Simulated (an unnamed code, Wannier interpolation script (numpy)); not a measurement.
**1T MnCl2 monolayer: topological class of the filled bands**

Aim: the topological invariants of the filled bands of 1T MnCl2 monolayer with spin–orbit coupling.

Method: PBE, plane waves, spinors with spin–orbit coupling, in the unnamed code.

This is a report of a sequence of runs, with most program output left out.

**1. Starting point**

The cell holds 3 atoms: 1 Mn and 2 Cl. Its edges and angles: a = 3.307 Å, b = 3.307 Å, c = 15.780 Å, α = 90.0°, β = 90.0°, γ = 120.0°. own sheet built from covalent radii, 13 A of vacuum; start for a relaxation. Vacuum lies along c.

Coordinates:

```cif
data_structure
_symmetry_space_group_name_H-M 'P 1'
_symmetry_Int_Tables_number 1
_cell_length_a 3.3065
_cell_length_b 3.3065
_cell_length_c 15.7800
_cell_angle_alpha 90.000
_cell_angle_beta 90.000
_cell_angle_gamma 120.000
_cell_volume 149.41
loop_
_atom_site_label
_atom_site_type_symbol
_atom_site_fract_x
_atom_site_fract_y
_atom_site_fract_z
_atom_site_occupancy
Mn1 Mn 0.00000 0.00000 0.50000 1
Cl2 Cl 0.33333 0.66667 0.58812 1
Cl3 Cl 0.66667 0.33333 0.41188 1
```

 

**2. Coarse relaxation**

The built sheet is only a guess, so atoms and in-plane cell are relaxed first, cheaply: no spin–orbit coupling and a coarse mesh. The height of the cell is held.

File input.yaml:

```yaml
crystal:
  lattice:
    - [3.30652, 0.0, 0.0]
    - [-1.65326, 2.86353, 0.0]
    - [0.0, 0.0, 15.78]
  atoms:
    - { symbol: Mn, position: [0.0, 0.0, 0.5], spin: 4.0 }
    - { symbol: Cl, position: [0.33333333, 0.66666667, 0.58812359] }
    - { symbol: Cl, position: [0.66666667, 0.33333333, 0.41187641] }
magnetization:
  spin_polarized: true
kpoints:
  mp_grid: { grid: [6, 6, 1] }
scf:
  occupations: { method: fermi_dirac, width: 0.05 }
  max_iter: 100
hamiltonian:
  xc: pbe
relax:
  adjacent_minimum: "off"
  f_tol: 0.05
  max_steps: 40
  cell: { fix: [c, alpha, beta] }
```

Run with:

```
$ dft run input.yaml --threads 4 --pin off --max-ram 10240MiB --backend cpu --events-out ev --progress --plain --runs-dir out
```

The job ended after 6.4 s (4 threads of Arm Neoverse V2, shared host; peak memory 0.48 GiB; 22 s of CPU time).

Step by step:

```
step  energy less that of the first step (eV)  largest force component (eV/Å)  pressure (GPa)  volume (Å³)
   1                                   0.0000                          1.7109            7.02       149.41
   2                                  -0.5811                          0.5853            2.78       164.45
   3                                  -0.7592                          0.2123            0.80       180.06
   4                                  -0.7782                          0.0113            0.08       185.69
   5                                  -0.7785                          0.0104            0.00       187.03
  6*                                  -0.7875                          0.0097            0.09       187.03
   7                                  -0.7879                          0.0023            0.00       188.36
  8*                                  -0.7880                          0.0023            0.00       188.36
```

Relaxation steps marked * repeat the geometry before them on a plane-wave basis chosen anew for their cell, so energy and pressure can jump there.

The run keeps the 12 symmetry operations that it works with, so distortions that break them were not tested.

```
cell as run  before  after   change
      a (Å)   3.307  3.713  +12.3 %
      b (Å)   3.307  3.713  +12.3 %
```

The relaxed structure:

```xyz
3
Lattice="3.7126 0.0000 0.0000 -1.8563 3.2152 0.0000 0.0000 0.0000 15.7800" Properties=species:S:1:pos:R:3
Mn    0.0000    0.0000    7.8900
Cl    0.0000    2.1435    9.2748
Cl    1.8563    1.0717    6.5052
```

**3. Relaxation**

A finer mesh and a tighter force limit carry the relaxation on; a new start also renews the basis for the changed cell.

input.yaml, the sections that differ from step 2:

```yaml
crystal:
  lattice:
    - [3.7125760458, 0.0, 0.0]
    - [-1.8562880229, 3.2151851691, 0.0]
    - [0.0, 0.0, 15.78]
  atoms:
    - { symbol: Mn, position: [0.0, 0.0, 0.5], spin: 4.0 }
    - { symbol: Cl, position: [0.3333333333, 0.6666666667, 0.5877550059] }
    - { symbol: Cl, position: [0.6666666667, 0.3333333333, 0.4122449941] }
kpoints:
  mp_grid: { grid: [7, 7, 1] }
relax:
  adjacent_minimum: "off"
  f_tol: 0.01
  max_steps: 60
  cell: { fix: [c, alpha, beta] }
# magnetization, scf, hamiltonian: as in step 2
```

Wall time 1.8 s (4 threads); peak memory 0.47 GiB; 6.3 s of CPU time.

Little changed from the start: no atom moved by 0.005 Å and no cell edge by 0.1 %.

The relaxations use PAW potentials, the runs below norm-conserving ones.

**4. SCF on spinors, the unnamed code**

Spin–orbit coupling can change the order of the bands, so the run uses two-component states.

Starting order: parallel moments, majority spin along (0.00, 0.00, 1.00).

File input.yaml:

```yaml
crystal:
  lattice:
    - [3.7125760458, 0.0, 0.0]
    - [-1.8562880229, 3.2151851691, 0.0]
    - [0.0, 0.0, 15.78]
  atoms:
    - { symbol: Mn, position: [0.0, 0.0, 0.5], spin: 4.0, spin_axis: [0.0, 0.0, 1.0] }
    - { symbol: Cl, position: [0.3333333333, 0.6666666667, 0.5877550059] }
    - { symbol: Cl, position: [0.6666666667, 0.3333333333, 0.4122449941] }
kpoints:
  mp_grid: { grid: [7, 7, 1] }
  band_path:
    path:
      - [0.0, 0.0, 0.0]
      - [0.5, 0.0, 0.0]
      - [0.3333333333, 0.3333333333, 0.0]
      - [0.0, 0.0, 0.0]
    npoints: 15
scf:
  occupations: { method: fermi_dirac, width: 0.05 }
  n_extra_bands: 9
  max_iter: 120
hamiltonian:
  xc: pbe
  pseudopotentials: { kind: nc_fr }
magnetization:
  noncollinear: true
  spin_orbit: true
basis:
  ecutwfc: 1040.0
output:
  write_bands: true
  eigenvalues: true
checkpoint:
  write: ck
```

It took 50 s on 4 threads; peak memory 2.1 GiB.

This step gave:

```yaml
fermi_energy: -1.368 eV
gap_the_smaller_of_mesh_and_path: 1.962 eV
magnetization: 4.999 μB
```

The run ends ferromagnetic, in the typed pattern.

The cutoff lies under the one recommended for these potentials, to save time; total energies need not be converged at it.

**5. Topological invariants**

The run restarts from the converged density, follows the filled states over planes of the zone, and reads parities where the symmetry of the state allows it.

input.yaml, the sections that differ from step 4:

```yaml
kpoints:
  mp_grid: { grid: [7, 7, 1] }
checkpoint:
  read: ck
output:
  topological_invariants: true
# crystal, scf, hamiltonian, magnetization, basis: as in step 4
```

Wall time 34 s (4 threads); peak memory 2 GiB.

Planes of the zone:

```
normal   place          result
    b3  centre  Chern number 0
```

All planes carry Chern number 0, so the filled bands give no quantised Hall current.

**6. What came out**

| Quantity | Value |
| --- | --- |
| direct gap between filled and empty bands | open |
| Chern numbers of the planes | 0 |

All planes carry Chern number 0, so the filled bands give no quantised Hall current. The typed magnetic state was kept; it was not shown to be the lowest, and a real sample may order otherwise. Without a Hubbard U, semilocal functionals describe the d shells of such compounds poorly.

[Logs and program files are shortened in this print: banners, set-up blocks, solver, clock and traceback lines can be left out without a mark of their own.]

[Logs are printed without paths, hosts, clocks, repeated set-up lines and the standing remarks that a program may print on its own settings, such as how far it seeks lower states.]

[Hosts, paths, dates, database ids (printed as entryN), source tags and the programs' standing remarks are cut or masked in the printed files.]

[Where a cell is said to come from a database of computed structures, the database is the Materials Project.]

[Lattice constants of own cells that a recipe calls measured were typed without a cited source.]
